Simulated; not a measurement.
**Simulated STM of Mo(331)**

What would an STM show on Mo(331) at several biases?

Calculated with an electronic-structure code; plane-wave DFT, PBE-D3(BJ), built-in PAW, in the first sound run; inputs show where later runs differ.

This is a report of a sequence of runs, with most program output left out.

## (1) The starting structure

The cell holds 25 atoms: 25 Mo. Its edges and angles: a = 4.455 Å, b = 9.961 Å, c = 25.672 Å, α = 90.0°, β = 90.0°, γ = 102.9°. Vacuum lies along c.

## (2) Relaxing the slab

The structure is relaxed first, because levels and dipoles at a surface follow the positions of the outer atoms.

input.yaml

```yaml
crystal:
  lattice:
    - [4.45477272, 0.0, 0.0]
    - [-2.22738636, 9.70895205, 0.0]
    - [0.0, 0.0, 25.6719147403]
  atoms:
    - { symbol: Mo, position: [0.26315789, 0.52631579, 0.3311011308] }
    - { symbol: Mo, position: [0.68421053, 0.36842105, 0.3451760366] }
    - { symbol: Mo, position: [0.10526316, 0.21052632, 0.3592509423] }
    - { symbol: Mo, position: [0.52631579, 0.05263158, 0.3733258481] }
    - { symbol: Mo, position: [0.94736842, 0.89473684, 0.3874007539] }
    - { symbol: Mo, position: [0.36842105, 0.73684211, 0.4014756596] }
    - { symbol: Mo, position: [0.78947368, 0.57894737, 0.4155505654] }
    - { symbol: Mo, position: [0.21052632, 0.42105263, 0.4296254712] }
[... 13 atom lines left out ...]
    - { symbol: Mo, position: [0.10526316, 0.21052632, 0.6266741519] }
    - { symbol: Mo, position: [0.52631579, 0.05263158, 0.6407490577] }
    - { symbol: Mo, position: [0.94736842, 0.89473684, 0.6548239634] }
    - { symbol: Mo, position: [0.36842105, 0.73684211, 0.6688988692] }
kpoints:
  mp_grid: { grid: [7, 3, 1] }
hamiltonian:
  xc: pbe
  dispersion: d3bj
scf:
  occupations: { method: fermi_dirac, width: 0.1 }
  convergence: { dr2_threshold: 1.0e-08 }
efield:
  axis: 3
  dipole_correction: true
  ramp_position: 0.97
  ramp_width: 0.06
relax:
  f_tol: 0.015
  max_steps: 90
  constraints: [{ sites: [0, 1, 2, 3, 4, 5, 6, 7] }]
output:
  write_potential: true
  write_density: true
  volumetric_format: npy
```

Command:

```console
dft run input.yaml --threads 4 --pin off --max-ram 12288MiB --backend cpu --events-out ev --progress --plain --runs-dir out
```

The job ended after 5.3 min (4 threads of Intel Xeon 6975P-C (Granite Rapids), shared host; peak memory 4.8 GiB).

Step by step:

| step | energy less that of the first step (eV) | largest force component (eV/Å) |
| --- | --- | --- |
| 1 | 0.0000 | 1.9787 |
| 2 | -0.3723 | 0.4409 |
| 3 | -0.4979 | 0.3116 |
| 4 | -0.5352 | 0.2474 |
| 5 | -0.5415 | 0.0743 |
| 6 | -0.5427 | 0.0165 |
| 7 | -0.5428 | 0.0050 |

The atoms that moved most (Å):

| atom | dx | dy | dz | length |
| --- | --- | --- | --- | --- |
| Mo25 | 0.000 | 0.122 | -0.317 | 0.339 |
| Mo24 | -0.001 | 0.039 | -0.256 | 0.259 |
| Mo23 | -0.001 | 0.058 | -0.208 | 0.216 |
| Mo22 | -0.001 | 0.010 | -0.174 | 0.174 |
| Mo21 | -0.001 | 0.009 | -0.128 | 0.128 |
| Mo10 | 0.000 | 0.007 | -0.107 | 0.108 |
| Mo9 | 0.000 | 0.016 | -0.099 | 0.101 |
| Mo11 | 0.000 | 0.024 | -0.091 | 0.094 |

Numbers from this step:

- energy at zero smearing: -123896.9784 eV
- work function, upper face: 4.254 eV
- work function, lower face: 4.135 eV
- dipole along the normal: -0.02844 e·Å
- step between the vacuum levels: 0.1190 eV

The relaxation took 7 steps and lowered the energy by 0.54 eV; the largest force on the free atoms ends at 0.0050 eV/Å.

The work function of the upper face is 4.25 eV.

## (3) Images and spectra

This step: plane-wave DFT, PBE-D3(BJ), built-in PAW; Tersoff-Hamann images.

In the Tersoff-Hamann model the current follows the density of the states between the Fermi level and the bias, at the tip's place. That density is a faint tail, so the mesh is dense, empty bands are added and converged tightly, and narrow windows give the spectrum.

input.yaml

```yaml
crystal:
  lattice:
    - [4.45477272, 0.0, 0.0]
    - [-2.22738636, 9.70895205, 0.0]
    - [0.0, 0.0, 25.6719147403]
  atoms:
    - { symbol: Mo, position: [0.263157895, 0.52631579, 0.3311011308] }
    - { symbol: Mo, position: [0.684210525, 0.36842105, 0.3451760366] }
    - { symbol: Mo, position: [0.10526316, 0.21052632, 0.3592509423] }
    - { symbol: Mo, position: [0.52631579, 0.05263158, 0.3733258481] }
    - { symbol: Mo, position: [0.94736842, 0.89473684, 0.3874007539] }
    - { symbol: Mo, position: [0.368421055, 0.73684211, 0.4014756596] }
    - { symbol: Mo, position: [0.789473685, 0.57894737, 0.4155505654] }
    - { symbol: Mo, position: [0.210526315, 0.42105263, 0.4296254712] }
[... 13 atom lines left out ...]
    - { symbol: Mo, position: [0.1055926259, 0.2115536486, 0.6199079641] }
    - { symbol: Mo, position: [0.5290580757, 0.0586169972, 0.6326437672] }
    - { symbol: Mo, position: [0.9490766397, 0.8987953406, 0.6448426108] }
    - { symbol: Mo, position: [0.3747397856, 0.7494167309, 0.6565672438] }
kpoints:
  mp_grid: { grid: [14, 6, 1] }
hamiltonian:
  xc: pbe
  dispersion: d3bj
scf:
  occupations: { method: fermi_dirac, width: 0.05 }
  convergence: { dr2_threshold: 1.0e-09 }
  n_extra_bands: 46
efield:
  axis: 3
  dipole_correction: true
  ramp_position: 0.97
  ramp_width: 0.06
output:
  band_densities:
    - { e_range: [-0.05, 0] }
    - { e_range: [-0.4, 0] }
    - { e_range: [-1.2, 0] }
    - { e_range: [0, 0.05] }
    - { e_range: [0, 0.4] }
    - { e_range: [0, 1.2] }
    - { e_range: [-2.0, -1.8] }
    - { e_range: [-1.8, -1.6] }
    - { e_range: [-1.6, -1.4] }
    - { e_range: [-1.4, -1.2] }
    - { e_range: [-1.2, -1.0] }
    - { e_range: [-1.0, -0.8] }
    - { e_range: [-0.8, -0.6] }
    - { e_range: [-0.6, -0.4] }
    - { e_range: [-0.4, -0.2] }
    - { e_range: [-0.2, 0.0] }
    - { e_range: [0.0, 0.2] }
    - { e_range: [0.2, 0.4] }
    - { e_range: [0.4, 0.6] }
    - { e_range: [0.6, 0.8] }
    - { e_range: [0.8, 1.0] }
    - { e_range: [1.0, 1.2] }
    - { e_range: [1.2, 1.4] }
    - { e_range: [1.4, 1.6] }
    - { e_range: [1.6, 1.8] }
    - { e_range: [1.8, 2.0] }
  band_residual_tolerance: 0.0001
  dos: { projected: true, e_range: [-5, 4] }
  write_potential: true
  write_density: true
  volumetric_format: npy
```

Wall time 9.4 min (4 threads); peak memory 9.8 GiB; 37 min of CPU time.

This step gave:

| Item | Value |
| --- | --- |
| energy at zero smearing | -123896.9889 eV |
| work function, upper face | 4.247 eV |
| work function, lower face | 4.124 eV |
| dipole along the normal | -0.02936 e·Å |
| decay constant at -0.05 V | 1.130 Å⁻¹ |
| decay constant at -0.4 V | 1.106 Å⁻¹ |
| decay constant at -1.2 V | 1.136 Å⁻¹ |
| decay constant at +0.05 V | 1.069 Å⁻¹ |
| decay constant at +0.4 V | 1.068 Å⁻¹ |
| decay constant at +1.2 V | 1.006 Å⁻¹ |
| step between the vacuum levels | 0.1228 eV |

Tip height over the top atom over a1 and a2. Constant current at the density 3.601e-05 e/Å^3, sample bias +0.05 V.

Values in Å, 12 rows by 16 columns, each cell a mean:
```
3.25 3.26 3.26 3.28 3.29 3.30 3.31 3.32 3.32 3.32 3.31 3.30 3.29 3.27 3.26 3.25
3.33 3.35 3.36 3.37 3.39 3.40 3.40 3.41 3.40 3.40 3.38 3.37 3.36 3.34 3.33 3.33
3.29 3.32 3.35 3.37 3.39 3.40 3.41 3.41 3.39 3.37 3.35 3.32 3.30 3.28 3.27 3.28
3.12 3.17 3.21 3.25 3.27 3.28 3.28 3.27 3.24 3.20 3.16 3.11 3.08 3.06 3.06 3.08
2.82 2.88 2.93 2.97 2.99 3.00 2.99 2.96 2.91 2.86 2.80 2.74 2.71 2.70 2.72 2.76
2.46 2.50 2.54 2.57 2.58 2.57 2.55 2.52 2.48 2.43 2.39 2.36 2.34 2.35 2.37 2.41
2.19 2.20 2.20 2.21 2.21 2.21 2.21 2.21 2.21 2.20 2.19 2.19 2.19 2.18 2.18 2.19
2.19 2.18 2.17 2.17 2.18 2.20 2.21 2.23 2.24 2.24 2.24 2.24 2.24 2.23 2.22 2.20
2.33 2.32 2.32 2.32 2.34 2.36 2.38 2.40 2.41 2.42 2.42 2.42 2.41 2.39 2.38 2.36
2.52 2.50 2.50 2.52 2.55 2.58 2.62 2.64 2.66 2.67 2.68 2.67 2.65 2.62 2.59 2.55
2.78 2.77 2.78 2.80 2.83 2.87 2.90 2.92 2.94 2.94 2.94 2.93 2.90 2.87 2.84 2.80
3.05 3.05 3.06 3.08 3.10 3.12 3.14 3.15 3.16 3.16 3.16 3.14 3.13 3.10 3.08 3.06
```
Columns: a1 from 0 to 0.967; rows upwards: a2 from 0 to 0.958.

Tip height over the top atom over a1 and a2. Constant current at the density 2.390e-04 e/Å^3, sample bias +0.4 V.

Ten even steps from '_' (2.15 Å) to '@' (3.45 Å):
```
%%%%%%%%%%%%%%%%%%%%%%%%%%%%%%%%%%%%%%%%%%%%%%%%%%%%%%%%%%%%
%%%%%%%%%%%%%%@@@@@@@@@@@@@@@@@@@@@@@@@@@@@@%%%%%%%%%%%%%%%%
@@@@@@@@@@@@@@@@@@@@@@@@@@@@@@@@@@@@@@@@@@@@@@@@@@@@@@@@@@@@
@@@@@@@@@@@@@@@@@@@@@@@@@@@@@@@@@@@@@@@@@@@@@@@@@@@@@@@@@@@@
@@@@@@@@@@@@@@@@@@@@@@@@@@@@@@@@@@@@@@@@@@@@@@@@@@@@@@@@@@@@
%%%%@@@@@@@@@@@@@@@@@@@@@@@@@@@@@@@@@@@@@@@@%%%%%%%%%%%%%%%%
%%%%%%%%%%%%@@@@@@@@@@@@@@@@@@@@%%%%%%%%%%%%%%############%%
##########%%%%%%%%%%%%%%%%%%%%%%##########******************
++************############************++++++++++====++++++++
========++++++++++++++++++++++========----------------------
::::::------------------------::::::::..................::::
..................................________________________..
____________________________________________________________
____________________________________________________________
____________________________________________________________
____________________________________________________________
............................................................
::::::::::::::::::::::::::::::::::::::::::::::::::::::::::::
::::::::::::::::::--------------------------------------::::
----------------------============================----------
========================++++++++++++++++++++++==============
++++++++++++++++++++++++++++++++++++++++++++++++++++++++++++
************************************************************
############################################################
```
Columns: a1 from 0 to 0.967; rows upwards: a2 from 0 to 0.958.

Tip height over the top atom over a1 and a2. Constant current at the density 8.180e-04 e/Å^3, sample bias +1.2 V.

Ten even steps from '0' (2.08 Å) to '9' (3.51 Å):
```
777777777777777777777777777777
888888888888888888888888888888
888889999999999999999988888888
999999999999999999999999999889
999999999999999999999999998889
899999999999999999999988888888
888889999999999999888888888888
777888888888888888777777767777
666677777777777766666555555556
455555566666555554444333333444
333344444444433332222111111222
111222222222211111000000000011
000000000000000000000000000000
000000000000000000000000000000
000000000000000000000000000000
000000000000000000000000000000
111111111111111111111111111111
222222222222222222222222222222
222222222222222222222222222222
333333333333333333333333333333
333333344444444444444444444433
444444444455555555555554444444
555555555555555555555555555555
666666666666666666666666666666
```
Columns: a1 from 0 to 0.967; rows upwards: a2 from 0 to 0.958.

Tip height over the top atom over a1 and a2. Constant current at the density 1.822e-06 e/Å^3, sample bias -0.4 V.

Values in Å, 12 rows by 16 columns, each cell a mean:
```
5.24 5.24 5.24 5.24 5.24 5.24 5.23 5.23 5.23 5.23 5.24 5.24 5.24 5.24 5.24 5.24
5.29 5.29 5.28 5.28 5.28 5.27 5.27 5.27 5.27 5.27 5.28 5.28 5.28 5.29 5.29 5.29
5.24 5.24 5.23 5.23 5.23 5.23 5.22 5.23 5.23 5.23 5.24 5.24 5.24 5.24 5.24 5.24
5.10 5.10 5.09 5.09 5.09 5.09 5.09 5.09 5.09 5.10 5.10 5.10 5.10 5.10 5.10 5.10
4.88 4.88 4.88 4.88 4.88 4.88 4.88 4.88 4.88 4.88 4.88 4.87 4.87 4.87 4.88 4.88
4.64 4.64 4.64 4.64 4.64 4.64 4.64 4.64 4.63 4.63 4.63 4.62 4.62 4.63 4.63 4.63
4.49 4.50 4.50 4.50 4.50 4.50 4.50 4.49 4.49 4.48 4.48 4.48 4.48 4.48 4.49 4.49
4.52 4.51 4.51 4.51 4.51 4.51 4.51 4.51 4.51 4.51 4.51 4.51 4.51 4.51 4.51 4.52
4.64 4.64 4.64 4.64 4.64 4.64 4.64 4.65 4.65 4.65 4.65 4.65 4.65 4.65 4.65 4.64
4.80 4.80 4.80 4.80 4.81 4.81 4.81 4.81 4.82 4.82 4.82 4.82 4.81 4.81 4.81 4.81
4.97 4.97 4.97 4.98 4.98 4.98 4.98 4.98 4.98 4.98 4.98 4.98 4.98 4.98 4.98 4.98
5.13 5.13 5.13 5.13 5.13 5.13 5.13 5.13 5.13 5.13 5.13 5.13 5.13 5.13 5.13 5.13
```
Columns: a1 from 0 to 0.967; rows upwards: a2 from 0 to 0.958.

Density over a1 and a2. Constant height 5 Å over the top atom, sample bias +0.05 V.

Values in units of 1e-6 e/Å³, 12 rows by 16 columns, each cell a mean:
```
0.8 0.8 0.9 0.9 0.9 0.9 0.9 0.9 0.9 0.9 0.9 0.9 0.9 0.9 0.9 0.8
1.0 1.0 1.0 1.0 1.0 1.0 1.0 1.0 1.0 1.0 1.0 1.0 1.0 1.0 1.0 1.0
0.9 0.9 0.9 1.0 1.0 1.0 1.0 1.0 1.0 1.0 0.9 0.9 0.9 0.9 0.9 0.9
0.7 0.7 0.7 0.7 0.8 0.8 0.8 0.8 0.7 0.7 0.7 0.7 0.7 0.7 0.7 0.7
0.4 0.5 0.5 0.5 0.5 0.5 0.5 0.5 0.5 0.5 0.4 0.4 0.4 0.4 0.4 0.4
0.3 0.3 0.3 0.3 0.3 0.3 0.3 0.3 0.3 0.3 0.3 0.3 0.3 0.3 0.3 0.3
0.2 0.2 0.2 0.2 0.2 0.2 0.2 0.2 0.2 0.2 0.2 0.2 0.2 0.2 0.2 0.2
0.1 0.1 0.1 0.1 0.1 0.1 0.1 0.1 0.1 0.1 0.1 0.1 0.1 0.1 0.1 0.1
0.1 0.1 0.1 0.1 0.1 0.2 0.2 0.2 0.2 0.2 0.2 0.2 0.2 0.2 0.2 0.2
0.2 0.2 0.2 0.2 0.2 0.2 0.3 0.3 0.3 0.3 0.3 0.3 0.3 0.3 0.3 0.2
0.4 0.4 0.4 0.4 0.4 0.4 0.4 0.4 0.5 0.5 0.5 0.4 0.4 0.4 0.4 0.4
0.6 0.6 0.6 0.6 0.6 0.7 0.7 0.7 0.7 0.7 0.7 0.7 0.7 0.6 0.6 0.6
```
Columns: a1 from 0 to 0.967; rows upwards: a2 from 0 to 0.958.

The local density of states 4 A over the top atom by energy, zero at the Fermi level; values in e/(Å³ eV):

| energy (eV) | mean over the cell | over Mo (atom 25) |
| --- | --- | --- |
| -1.90 | 6.2e-6 | 1.1e-5 |
| -1.70 | 9.8e-6 | 2.0e-5 |
| -1.50 | 1.1e-5 | 2.1e-5 |
| -1.30 | 1.1e-5 | 2.3e-5 |
| -1.10 | 1.6e-5 | 2.9e-5 |
| -0.90 | 1.5e-5 | 2.6e-5 |
| -0.70 | 2.6e-5 | 4.3e-5 |
| -0.50 | 3.3e-5 | 4.4e-5 |
| -0.30 | 3.6e-5 | 5.4e-5 |
| -0.10 | 5.1e-5 | 8.6e-5 |
| -0.03 | 5.0e-5 | 9.7e-5 |
| 0.03 | 8.9e-5 | 1.8e-4 |
| 0.10 | 7.5e-5 | 1.6e-4 |
| 0.30 | 7.1e-5 | 1.5e-4 |
| 0.50 | 7.1e-5 | 1.6e-4 |
| 0.70 | 7.5e-5 | 1.7e-4 |
| 0.90 | 9.2e-5 | 2.0e-4 |
| 1.10 | 1.8e-4 | 5.1e-4 |
| 1.30 | 1.2e-4 | 3.1e-4 |
| 1.50 | 1.5e-4 | 4.1e-4 |
| 1.70 | 1.6e-4 | 4.7e-4 |
| 1.90 | 1.2e-4 | 3.0e-4 |

States from 0 to 0.05 eV. The planar mean of the window's density by height over the top atom:

| height over the top atom (Å) | planar mean of the window's density (e/Å³) |
| --- | --- |
| 1.50 | 6.1e-4 |
| 1.75 | 4.0e-4 |
| 2.00 | 2.5e-4 |
| 2.25 | 1.6e-4 |
| 2.50 | 9.8e-5 |
| 2.75 | 6.0e-5 |
| 3.00 | 3.6e-5 |
| 3.25 | 2.2e-5 |
| 3.50 | 1.3e-5 |
| 3.75 | 7.6e-6 |
| 4.00 | 4.4e-6 |
| 4.25 | 2.6e-6 |
| 4.50 | 1.5e-6 |
| 4.75 | 8.7e-7 |
| 5.00 | 5.0e-7 |
| 5.25 | 2.9e-7 |
| 5.50 | 1.7e-7 |
| 5.75 | 9.6e-8 |
| 6.00 | 5.5e-8 |
| 6.25 | 3.1e-8 |
| 6.50 | 1.8e-8 |
| 6.75 | 1.0e-8 |
| 7.00 | 5.8e-9 |

Projected DOS per atom over height of the atomic layer and energy from the Fermi level. Layers: Mo2 Mo2 Mo2 Mo2 Mo2 Mo2 Mo2 Mo2 Mo2 Mo2 Mo2 Mo2 Mo from below.

Ten even steps from '_' (0.23 states/eV) to '@' (2.10 states/eV), each cell a mean:
```
**####******##**##**######
%%@@**%%##****##%%**####@@
%%**++##************++++%%
@@**********++**++++****##
%%++++====--====--====****
**++++----------::==++++++
**++==::..::::....--++++++
++==--............--====++
++==--..........__::====++
##++==::..........--++==**
%%**++--::----::::==##++@@
%%%%%%++++++++++++**%%##@@
##**##======--====++##++##
%%++++==========--++==**##
**++****++==++====##++++++
==**####**##@@****##**++==
--====##@@%%##@@%%**++++==
------++====--====----==--
--####**####****##******--
..::::++++++**++**==----..
__::::++********##--::::..
__....==****++****--....__
```
Columns: height of the atomic layer (Å) from 8.68 to 16.9 (not evenly spaced); rows upwards: energy from the Fermi level (eV) from -4.97 to 2.1.

Band density in the cb plane at fractional x = 0.375, with atoms of Mo within 0.2 Å of it.

Values in units of 1e-2 Å⁻³, 13 rows by 16 columns, each cell a mean:
```
0.0 0.0 0.1 0.4 0.2 0.3 0.6 0.2 0.1 0.2 0.3 0.3 0.1 0.0 0.0 0.0
0.0 0.0 0.1 0.2 0.2 0.2 0.3 0.1 0.3 0.4 0.2 0.3 0.1 0.0 0.0 0.0
0.0 0.0 0.1 0.2 0.5 0.3 0.1 0.1 0.4 0.3 0.7 1.2 0.2 0.0 0.0 0.0
0.0 0.0 0.1 0.3 0.8 0.5 0.2 0.4 0.2 0.1 0.7 1.2 0.3 0.0 0.0 0.0
0.0 0.1 0.4 0.4 0.3 0.1 0.5 0.7 0.2 0.2 0.4 0.4 0.1 0.0 0.0 0.0
0.0 0.4 1.6 0.9 0.1 0.1 0.3 0.5 0.2 0.7 0.4 0.1 0.0 0.0 0.0 0.0
0.0 0.3 1.3 1.1 0.1 0.2 0.1 0.1 0.2 0.6 0.3 0.1 0.0 0.0 0.0 0.0
0.0 0.1 0.3 0.2 0.1 0.4 0.1 0.1 0.1 0.2 0.2 0.1 0.0 0.0 0.0 0.0
0.0 0.1 0.3 0.2 0.1 0.2 0.1 0.2 0.1 0.1 0.3 0.2 0.0 0.0 0.0 0.0
0.0 0.1 0.3 0.4 0.2 0.1 0.1 0.1 0.1 0.1 0.3 0.2 0.0 0.0 0.0 0.0
0.0 0.0 0.3 0.4 0.1 0.1 0.1 0.2 0.2 0.1 0.3 0.2 0.1 0.0 0.0 0.0
0.0 0.0 0.2 0.5 0.4 0.1 0.1 0.1 0.2 0.1 0.5 0.4 0.1 0.0 0.0 0.0
0.0 0.0 0.2 0.7 0.7 0.1 0.3 0.2 0.1 0.2 0.8 0.5 0.1 0.0 0.0 0.0
```
Columns run along c (16.0 Å, from fractional 0.23 to 0.85 of the cell), rows up along b (10.0 Å). Atoms in or near the plane, at fractional coordinates: Mo at (0.40, 0.74), Mo at (0.57, 0.84), Mo at (0.66, 0.75).

Band density in the cb plane at fractional x = 0.375, with atoms of Mo within 0.2 Å of it.

Values in units of 1e-2 Å⁻³, 13 rows by 16 columns, each cell a mean:
```
0.0 0.1 0.8 2.5 1.5 1.9 4.1 1.2 0.6 1.0 1.8 1.7 0.6 0.1 0.0 0.0
0.0 0.1 0.5 1.3 1.3 1.3 2.0 0.8 2.1 2.7 1.2 1.5 0.7 0.2 0.0 0.0
0.0 0.1 0.6 1.8 3.9 1.9 0.4 0.7 2.6 1.9 4.4 7.9 1.2 0.2 0.0 0.0
0.0 0.3 0.9 2.7 6.3 4.1 1.3 2.3 1.2 0.6 4.6 7.6 1.5 0.2 0.0 0.0
0.1 0.7 2.6 2.6 2.3 1.1 3.1 4.6 1.1 1.0 2.8 3.1 0.8 0.1 0.0 0.0
0.2 1.6 9.0 5.3 0.6 0.7 2.0 2.8 1.2 5.1 2.5 1.2 0.3 0.0 0.0 0.0
0.2 1.3 7.3 5.2 0.8 1.9 0.7 0.6 0.7 3.5 2.5 0.8 0.2 0.0 0.0 0.0
0.1 0.8 2.2 1.6 0.9 2.5 0.7 0.9 0.8 1.6 1.9 0.7 0.1 0.0 0.0 0.0
0.1 0.6 1.8 1.3 0.7 1.1 0.6 1.3 1.0 0.9 2.1 1.0 0.2 0.0 0.0 0.0
0.1 0.5 2.1 2.1 0.8 1.0 0.7 0.9 0.9 0.8 2.1 1.4 0.3 0.0 0.0 0.0
0.1 0.4 1.7 2.3 0.9 1.0 0.7 1.0 1.2 0.9 2.5 2.0 0.4 0.1 0.0 0.0
0.0 0.3 1.5 3.5 1.8 0.6 0.6 0.9 1.6 1.0 3.9 2.6 0.6 0.1 0.0 0.0
0.0 0.2 1.2 4.0 3.7 0.9 1.5 0.9 0.5 1.0 5.7 3.2 0.7 0.1 0.0 0.0
```
Columns run along c (16.0 Å, from fractional 0.23 to 0.85 of the cell), rows up along b (10.0 Å). Atoms in or near the plane, at fractional coordinates: Mo at (0.40, 0.74), Mo at (0.57, 0.84), Mo at (0.66, 0.75).

[end of part 1 of 2]

[Logs are printed without paths, hosts, clocks, repeated set-up lines and the standing remarks that a program may print on its own settings, such as how far it seeks lower states.]

[Hosts, paths, dates, database ids (printed as entryN), source tags and the programs' standing remarks are cut or masked in the printed files.]
